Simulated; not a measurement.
## 5-layer 2H-WSTe (2H stacking) in a perpendicular field

What dipole does a perpendicular field induce in the 5-layer 2H-WSTe (2H stacking)? A positive field points along +c.

Calculated with an electronic-structure code; plane-wave DFT, PBE-D3(BJ), built-in PAW.

Most raw output is cut from this account.

## Step 1: Set-up

The cell holds 15 atoms: 5 Te, 5 W and 5 S. Cell: a = 3.365 Å, b = 3.365 Å, c = 93.368 Å, α = 90.0°, β = 90.0°, γ = 120.0°. Regions: layer 1: 2H-WSTe, 3 atoms (1 Te, 1 W and 1 S); layer 2: 2H-WSTe, 3 atoms (1 Te, 1 W and 1 S); layer 3: 2H-WSTe, 3 atoms (1 Te, 1 W and 1 S); layer 4: 2H-WSTe, 3 atoms (1 Te, 1 W and 1 S); layer 5: 2H-WSTe, 3 atoms (1 Te, 1 W and 1 S). Vacuum lies along c.

## Step 2: Relaxation

The starting cell is a guess, so the in-plane lattice and the atoms are relaxed first, with the slab cut off from its images along the normal.

Input file input.yaml:

```yaml
crystal:
  lattice:
    - [3.365, 0.0, 0.0]
    - [-1.6825, 2.9141754837, 0.0]
    - [0.0, 0.0, 93.368250959]
  atoms:
    - { symbol: Te, position: [0.3333333333, 0.6666666667, 0.3330896711] }
    - { symbol: W, position: [0.0, 0.0, 0.3555397942] }
    - { symbol: S, position: [0.3333333333, 0.6666666667, 0.3728639001] }
    - { symbol: Te, position: [0.0, 0.0, 0.4066012783] }
    - { symbol: W, position: [0.3333333333, 0.6666666667, 0.4290514014] }
    - { symbol: S, position: [0.0, 0.0, 0.4463755073] }
    - { symbol: Te, position: [0.3333333333, 0.6666666667, 0.4801128855] }
    - { symbol: W, position: [0.0, 0.0, 0.5025630087] }
    - { symbol: S, position: [0.3333333333, 0.6666666667, 0.5198871145] }
    - { symbol: Te, position: [0.0, 0.0, 0.5536244927] }
    - { symbol: W, position: [0.3333333333, 0.6666666667, 0.5760746159] }
    - { symbol: S, position: [0.0, 0.0, 0.5933987217] }
    - { symbol: Te, position: [0.3333333333, 0.6666666667, 0.6271360999] }
    - { symbol: W, position: [0.0, 0.0, 0.6495862231] }
    - { symbol: S, position: [0.3333333333, 0.6666666667, 0.6669103289] }
  periodic: [true, true, false]
kpoints:
  mp_grid: { grid: [12, 12, 1] }
hamiltonian:
  xc: pbe
  dispersion: d3bj
scf:
  occupations: { method: fermi_dirac, width: 0.05 }
  convergence: { dr2_threshold: 1.0e-09 }
relax:
  f_tol: 0.004
  max_steps: 90
  cell: {}
output:
  write_potential: true
  write_density: true
  volumetric_format: npy
```

Run with:

```console
> dft run input.yaml --threads 4 --pin off --max-ram 16384MiB --backend cpu --events-out ev --progress --plain --runs-dir out
```

Run time: 26 min. Hardware: 4 threads of Arm Neoverse V1, shared host; peak memory 3.1 GiB; 1.7 h of CPU time.

Relaxation path:

```csv
step,energy less that of the first step (eV),largest force component (eV/Å),volume (Å³)
1,0.0000,2.1390,915.59
2,-1.7502,1.0009,889.33
3,-1.9313,0.1853,891.02
4,-1.9808,0.0775,890.29
5,-2.0267,0.0861,890.88
6,-2.0510,0.0621,890.73
7,-2.0579,0.0435,894.26
8,-2.0608,0.0136,892.86
9,-2.0562,0.0466,891.78
10,-2.0611,0.0062,892.61
11,-2.0611,0.0062,892.61
12,-2.0610,0.0027,892.71
13,-2.0611,0.0018,892.64
14*,-2.0594,0.0018,892.64
```

Relaxation steps marked * repeat the geometry before them on a plane-wave basis chosen anew for their cell, so energy and pressure can jump there. Relaxation step 9 was tried and not accepted.

Forces are held to the 6 operations that the run works with; a distortion that breaks them can't arise in this run.

```csv
cell as run,before,after,change
a (Å),3.365,3.323,-1.3 %
b (Å),3.365,3.323,-1.3 %
```

The atoms that moved most (Å, along periodic axes as changes of fractional coordinates times the final cell, across vacuum about the mean position):

```csv
atom,dx,dy,dz,length
Te1,0.000,0.000,1.002,1.002
S15,0.000,0.000,-1.000,1.000
W14,0.000,0.000,-0.863,0.863
W2,0.000,0.000,0.833,0.833
S3,0.000,0.000,0.702,0.702
Te13,0.000,0.000,-0.694,0.694
Te4,0.000,0.000,0.588,0.588
S12,0.000,0.000,-0.573,0.573
```

Final coordinates:

```cif
data_structure
_symmetry_space_group_name_H-M 'P 1'
_symmetry_Int_Tables_number 1
_cell_length_a 3.3226
_cell_length_b 3.3226
_cell_length_c 93.3683
_cell_angle_alpha 90.000
_cell_angle_beta 90.000
_cell_angle_gamma 120.000
_cell_volume 892.64
loop_
_atom_site_label
_atom_site_type_symbol
_atom_site_fract_x
_atom_site_fract_y
_atom_site_fract_z
_atom_site_occupancy
Te1 Te 0.33333 0.66667 0.34382 1
W2 W 0.00000 0.00000 0.36447 1
S3 S 0.33333 0.66667 0.38038 1
Te4 Te 0.00000 0.00000 0.41290 1
W5 W 0.33333 0.66667 0.43352 1
S6 S 0.00000 0.00000 0.44942 1
Te7 Te 0.33333 0.66667 0.48184 1
W8 W 0.00000 0.00000 0.50245 1
S9 S 0.33333 0.66667 0.51835 1
Te10 Te 0.00000 0.00000 0.55077 1
W11 W 0.33333 0.66667 0.57139 1
S12 S 0.00000 0.00000 0.58726 1
Te13 Te 0.33333 0.66667 0.61970 1
W14 W 0.00000 0.00000 0.64035 1
S15 S 0.33333 0.66667 0.65620 1
```

Numbers from this step:

| Quantity | Value |
| --- | --- |
| energy at zero smearing | -91346.5936 eV |

The lattice constant a goes from 3.365 to 3.323 Å.

## Step 3: Single point, field 0, start network

A sawtooth potential applies the field, turning back in the middle of the vacuum. With the dipole correction the typed value is the field outside the slab. The induced dipole is small, so the SCF threshold is tight.

The cell differs from the one that the last finished run ended in (c 93.368 → 47.166 Å).

Input file input.yaml:

```yaml
crystal:
  lattice:
    - [3.3225562316, 0.0, 0.0]
    - [-1.6612781158, 2.8774181021, 0.0]
    - [0.0, 0.0, 47.1661857305]
  atoms:
    - { symbol: Te, position: [0.3333333333, 0.6666666667, 0.1908146665] }
    - { symbol: W, position: [0.0, 0.0, 0.2316882642] }
    - { symbol: S, position: [0.3333333333, 0.6666666667, 0.2631952496] }
    - { symbol: Te, position: [0.0, 0.0, 0.3275617371] }
    - { symbol: W, position: [0.3333333333, 0.6666666667, 0.3683856192] }
    - { symbol: S, position: [0.0, 0.0, 0.3998615559] }
    - { symbol: Te, position: [0.3333333333, 0.6666666667, 0.4640286637] }
    - { symbol: W, position: [0.0, 0.0, 0.504842088] }
    - { symbol: S, position: [0.3333333333, 0.6666666667, 0.5363153788] }
    - { symbol: Te, position: [0.0, 0.0, 0.6004785101] }
    - { symbol: W, position: [0.3333333333, 0.6666666667, 0.6413115746] }
    - { symbol: S, position: [0.0, 0.0, 0.6727302471] }
    - { symbol: Te, position: [0.3333333333, 0.6666666667, 0.7369440041] }
    - { symbol: W, position: [0.0, 0.0, 0.7778136913] }
    - { symbol: S, position: [0.3333333333, 0.6666666667, 0.8091853335] }
kpoints:
  mp_grid: { grid: [18, 18, 1] }
  band_path:
    path: [[0, 0, 0], [0.5, 0, 0], [0.33333333, 0.33333333, 0], [0, 0, 0]]
    npoints: 16
hamiltonian:
  xc: pbe
  dispersion: d3bj
scf:
  occupations: { method: fermi_dirac, width: 0.02585 }
  convergence: { dr2_threshold: 1.0e-10 }
efield:
  axis: 3
  dipole_correction: true
  ramp_position: 0.97
  ramp_width: 0.06
  amplitude: 0
output:
  dos: { projected: true, e_range: [-6, 5] }
  write_potential: true
  write_density: true
  volumetric_format: npy
  elf: true
```

The job ended after 3.5 min (4 threads; peak memory 2.7 GiB; 14 min of CPU time).

This step gave:

```yaml
energy_at_zero_smearing: -91346.5979 eV
work_function_upper_face: 5.688 eV
work_function_lower_face: 3.103 eV
dipole_along_the_normal: -0.1366 e·Å
step_between_the_vacuum_levels: 2.585 eV
```

Running mean over a fixed 2.5 Å (it still follows the layers) of the planar mean; the ramp of the sawtooth is left out. The electron's electrostatic potential energy less the Fermi level by z:

```csv
z (Å),electron's electrostatic potential energy less the Fermi level (eV)
4,3.10
5,3.10
6,3.03
7,1.81
8,-0.899
9,-4.34
10,-8.83
11,-11.2
12,-9.46
13,-3.08
14,-1.03
15,-2.38
16,-6.40
17,-10.3
18,-11.0
19,-5.05
20,-1.38
21,-0.692
22,-4.13
23,-8.71
24,-10.6
25,-8.03
26,-2.10
27,-0.335
28,-2.32
29,-6.48
30,-10.0
31,-10.2
32,-3.74
33,-0.652
34,-0.415
35,-4.05
36,-8.55
37,-10.1
38,-6.26
39,0.0472
40,4.71
41,5.65
42,5.69
43,5.69
```

The density of states has structure finer than the step of the table below, so its rows give means over 0.2 eV, whole bins alone (the curve runs from -6 to 1.99 eV). Peaks (eV: height): -4.79: 19.5, -4.48: 26.8, -3.99: 22.9, -3.55: 20.4, -1.86: 19.4, -1.23: 19.3, -0.98: 20.8.

The density of states by energy, zero at the Fermi level; means over each step:

energy (eV), density of states (states/eV a cell) and a bar:
```
     -5.8        8.9 ################
     -5.6        9.9 ##################
     -5.4       10.3 ###################
     -5.2       11.1 #####################
     -5.0       10.6 ####################
     -4.8       11.9 ######################
     -4.6       11.1 #####################
     -4.4       13.0 #########################
     -4.2       12.3 #######################
     -4.0       15.5 ##############################
     -3.8       11.3 #####################
     -3.6       12.2 #######################
     -3.4       12.9 ########################
     -3.2       11.9 ######################
     -3.0        9.3 #################
     -2.8       12.0 #######################
     -2.6       11.0 ####################
     -2.4       10.7 ####################
     -2.2       10.4 ###################
     -2.0       11.3 #####################
     -1.8       14.3 ############################
     -1.6        9.3 #################
     -1.4       11.3 #####################
     -1.2       10.5 ###################
     -1.0       10.7 ####################
     -0.8        4.4 #######
     -0.6        4.5 #######
     -0.4        5.3 #########
     -0.2        1.3 
      0.0        1.5 #
      0.2        3.1 ####
      0.4        3.3 ####
      0.6        4.3 ######
      0.8        6.0 ##########
      1.0       10.4 ###################
      1.2       10.4 ###################
      1.4       11.7 ######################
      1.6       14.8 #############################
      1.8       14.9 #############################
```

Projected DOS per atom over height of the atomic layer and energy from the Fermi level. Layers: Te W S Te W S Te W S Te W S Te W S from below.

Ten even steps from '0' (0.00 states/eV) to '9' (3.14 states/eV), each cell a mean:
```
031142181171140
032291150140130
291130140130000
130140020000000
150000000000000
010000000000000
000000000000262
000000000131121
000010262251130
010262130140121
262130130221422
130130221322321
130221422422111
110422322110133
422211110133235
311121133134112
122133234123234
133234112123112
223112223222111
222223112112223
223112112112222
112111222223211
```
Columns: height of the atomic layer (Å) from 9 to 38.2 (not evenly spaced); rows upwards: energy from the Fermi level (eV) from -5.96 to 1.96.

Electronic bands along the path, in eV, zero at the Fermi level:

```csv
point,band 87,band 88,band 89,band 90,band 91,band 92,band 93,band 94
Γ,-0.56,-0.32,-0.12,0.17,1.41,1.41,1.78,1.78
halfway,-1.43,-1.17,-1.00,-0.70,0.28,0.80,1.10,1.10
M,-1.27,-1.02,-0.92,-0.57,0.80,1.04,1.34,1.41
halfway,-1.32,-1.06,-0.81,-0.35,0.57,0.96,1.22,1.32
K,-1.18,-0.93,-0.68,-0.25,0.15,0.54,0.79,0.93
halfway,-1.43,-1.18,-0.93,-0.43,0.02,0.46,0.75,0.95
Γ,-0.56,-0.32,-0.12,0.17,1.41,1.41,1.78,1.78
```

Electrostatic potential energy in the ca plane at fractional y = 0.667, with atoms of Te and S and W within 0.2 Å of it. With pseudopotentials it is smooth inside the atoms' cores, unlike the true potential.

Ten even steps from '0' (-35 eV) to '9' (12 eV), each cell a mean:
```
99999999999999888876568899999987557888888878
99999999999999999876568999999986557899998778
99999999999998778887678889999987667887788888
99999999999986555788888656899998888753247899
99999999999866997588885111599999998610004899
99999999999858999579983121389999998500003799
99999999999857998579984111489999998500003899
99999999999975675688887423799999888730026899
99999999999987656887778878999998778876578889
```
Columns run along c (16.0 Å, from fractional 0.08 to 0.42 of the cell; values clipped at the 3rd and 97th percentile), rows up along a (3.3 Å). Atoms in or near the plane, at fractional coordinates: Te at (0.19, 0.33), S at (0.26, 0.33), W at (0.37, 0.33).

ELF in the ca plane at fractional y = 0.667, with atoms of Te and S and W within 0.2 Å of it. It is the smooth field of the valence electrons, not physical close to the nuclei.

Ten even steps from '0' (0.00) to '9' (0.92), each cell a mean:
```
00000000000000001234443223223321014665555433
00000000000000000123332123212210015765455433
00000000000000124555554222235653103665565322
00000000000001367764456422378888511345553345
00000000000013688741135422587589820123433566
00000000000014788620014422573069940001223742
00000000000013688630024422575279930012333654
00000000000002578753345522478899711234543466
00000000000000246765555322257876202555554222
```
Columns run along c (16.0 Å, from fractional 0.04 to 0.38 of the cell), rows up along a (3.3 Å). Atoms in or near the plane, at fractional coordinates: Te at (0.19, 0.33), S at (0.26, 0.33), W at (0.37, 0.33).

Valence density in the ca plane at fractional y = 0.667, with atoms of Te and S and W within 0.2 Å of it. It is the smooth field of the valence electrons, not physical close to the nuclei.

Ten steps, logarithmic in the rise over the least value, from '0' (0 e/Å³) to '9' (14 e/Å³), each cell a mean:
```
00000000000011222223332211000122333222222332
00000000000001112223432111000123333222222332
00000000000012222222332222100112332222222322
00000000000123454322223343210011222235543221
00000000000135886322224444421001122357764211
00000000000237998422234424421001112467775210
00000000000236997422224434421001112467774211
00000000000124665322223444321011222346653221
00000000000112333222223332210112222223332222
```
Columns run along c (16.0 Å, from fractional 0.08 to 0.42 of the cell), rows up along a (3.3 Å). Atoms in or near the plane, at fractional coordinates: Te at (0.19, 0.33), S at (0.26, 0.33), W at (0.37, 0.33).

The work function of the upper face is 5.69 eV.

## Step 4: Atoms held, field 0.1 V/Å

Edit input.yaml of step 3 so:

```diff
@@ -37,5 +37,4 @@
   ramp_width: 0.06
-  amplitude: 0
+  amplitude: 0.1
 output:
-  dos: { projected: true, e_range: [-6, 5] }
   write_potential: true
@@ -43,2 +42 @@
   volumetric_format: npy
-  elf: true
```

It took 3.3 min on 4 threads; peak memory 2.4 GiB; 13 min of CPU time.

The dipole is 0.0306 e·Å, 0.167 e·Å from its value without field.

## Step 5: Single point, field -0.1 V/Å

Edit input.yaml of step 4 so:

```diff
@@ -37,3 +37,3 @@
   ramp_width: 0.06
-  amplitude: 0.1
+  amplitude: -0.1
 output:
```

It took 3.2 min on 4 threads; peak memory 2.4 GiB.

The dipole is -0.304 e·Å, -0.167 e·Å from its value without field.

## Step 6: Single point, field 0.2 V/Å

Edit input.yaml of step 5 so:

```diff
@@ -37,3 +37,3 @@
   ramp_width: 0.06
-  amplitude: -0.1
+  amplitude: 0.2
 output:
```

Wall time 3.3 min (4 threads); peak memory 2.4 GiB.

The dipole is 0.198 e·Å, 0.334 e·Å from its value without field.

## Step 7: Atoms held, field 0.3 V/Å

Edit input.yaml of step 6 so:

```diff
@@ -37,3 +37,3 @@
   ramp_width: 0.06
-  amplitude: 0.2
+  amplitude: 0.3
 output:
```

Elapsed: 3.3 min, on 4 threads; peak memory 2.4 GiB; 13 min of CPU time.

The dipole is 0.365 e·Å, 0.502 e·Å from its value without field.

## Step 8: Response, atoms held

This step: plane-wave DFT, PBE-D3(BJ), built-in PAW; response to a field along the normal, atoms held.

The dipoles give the slope, and the difference of two potentials shows where the field is screened.

Numbers from this step:

| Property | Result |
| --- | --- |
| equivalent conductor thickness p/(ε₀AE) | 31.64 Å |
| distance between the outer atoms | 29.17 Å |

Table of dipole of the cell by applied field:

```csv
applied field (V/Å),dipole of the cell (e·Å)
-0.100,-0.304
0.000,-0.137
0.100,0.0306
0.200,0.198
0.300,0.365
```

Local field over the applied field, running mean. From the potentials at -0.1 and 0.1 V/Å; running mean over 2.8 Å. Local field over applied field against z:

z (Å), local field over applied field and a bar from the least value:
```
        5      0.988 ##############################
        6      0.920 ############################
        7      0.684 #####################
        8      0.357 ###########
        9      0.093 ###
       10      0.019 #
       11      0.013 #
       12      0.011 #
       13      0.012 #
       14      0.013 #
       15      0.008 #
       16      0.002 
       17      0.001 
       18      0.001 
       19      0.000 
       20      0.000 
       21      0.000 
       22      0.000 
       23      0.000 
       24      0.000 
       25      0.000 
       26     -0.001 
       27     -0.001 
       28      0.000 
       29      0.000 
       30      0.000 
       31     -0.001 
       32     -0.005 
       33     -0.008 
       34     -0.011 
       35     -0.005 
       36      0.004 
       37      0.024 #
       38      0.135 ####
       39      0.426 #############
       40      0.747 #######################
       41      0.950 #############################
       42      0.994 ##############################
```

The induced electron density oscillates, so the rows of the table below give means over windows of 1 Å about each position, cut where the curve ends. Its maxima inside the range that stand out by 2 % of the span (Å: e/Å³ per V/Å): 7.7: 0.00355, 10.9: 9.3e-4, 11.8: 4.8e-5, 14.3: 1.3e-4, 36.3: 2.5e-4, 37.1: 0.00132, 38.3: -2.8e-4. Its minima: 10.2: -8.7e-4, 11.5: -1.2e-4, 12.8: -1.6e-4, 35.8: -3.5e-4, 36.7: -7.5e-4, 37.7: -0.00135, 39.1: -0.00384.

Electrons, planar mean, per unit field. The induced electron density by z; means over each step:

z (Å), induced electron density (e/Å³ per V/Å) and a bar from the least value:
```
        5    0.00005 ################
        6    0.00039 ##################
        7    0.00196 ###########################
        8    0.00262 ##############################
        9    0.00058 ###################
       10   -0.00041 ##############
       11    0.00032 ##################
       12   -0.00001 ################
       13   -0.00012 ###############
       14    0.00007 ################
       15    0.00006 ################
       16   -0.00001 ################
       17    0.00000 ################
       18    0.00001 ################
       19    0.00000 ################
       20    0.00000 ################
       21    0.00000 ################
       22    0.00000 ################
       23    0.00000 ################
       24    0.00000 ################
       25    0.00000 ################
       26    0.00000 ################
       27    0.00000 ################
       28    0.00000 ################
       29    0.00001 ################
       30    0.00000 ################
       31    0.00001 ################
       32    0.00002 ################
       33    0.00003 ################
       34   -0.00001 ################
       35   -0.00001 ################
       36   -0.00017 ###############
       37    0.00023 #################
       38   -0.00084 ############
       39   -0.00303 
       40   -0.00151 ########
       41   -0.00023 ###############
       42   -0.00003 ################
```

By hand: between -0.1 and 0.1 V/Å the dipole changes by 0.3343 e·Å, a slope of 1.671 e·Å²/V. A perfect conductor of thickness t has p = ε₀AEt, so t = 180.95 × 1.671 / 9.560 = 31.64 Å (e/ε₀ = 180.95 V·Å, A in Å²).

The induced dipole is that of a conductor 31.64 Å thick.

## Step 9: What came out

| Property | Result |
| --- | --- |
| gap without field | none |
| work function, upper face | 5.69 eV |
| step between the vacuum levels | 2.59 eV |
| equivalent conductor thickness, atoms held | 31.6 Å |

What this shows: The induced dipole equals that of a perfect conductor 31.64 Å thick, while the outer atoms lie 29.17 Å apart. The two faces differ: the vacuum level above lies 2.59 eV higher than the one below. There is no gap over 0.03 eV, with or without the field. The main runs have no spin polarisation; a magnetic state could lie lower and would change these results. Spin-orbit coupling is left out, which matters for the bands of elements this heavy.

[Logs are printed without paths, hosts, clocks, repeated set-up lines and the standing remarks that a program may print on its own settings, such as how far it seeks lower states.]

[Hosts, paths, dates, database ids (printed as entryN), source tags and the programs' standing remarks are cut or masked in the printed files.]

[Maps of the electrostatic potential energy from the program leave out the sawtooth potential of an applied field or a dipole correction, so their vacuum need not be flat; planar profiles and work functions include it.]
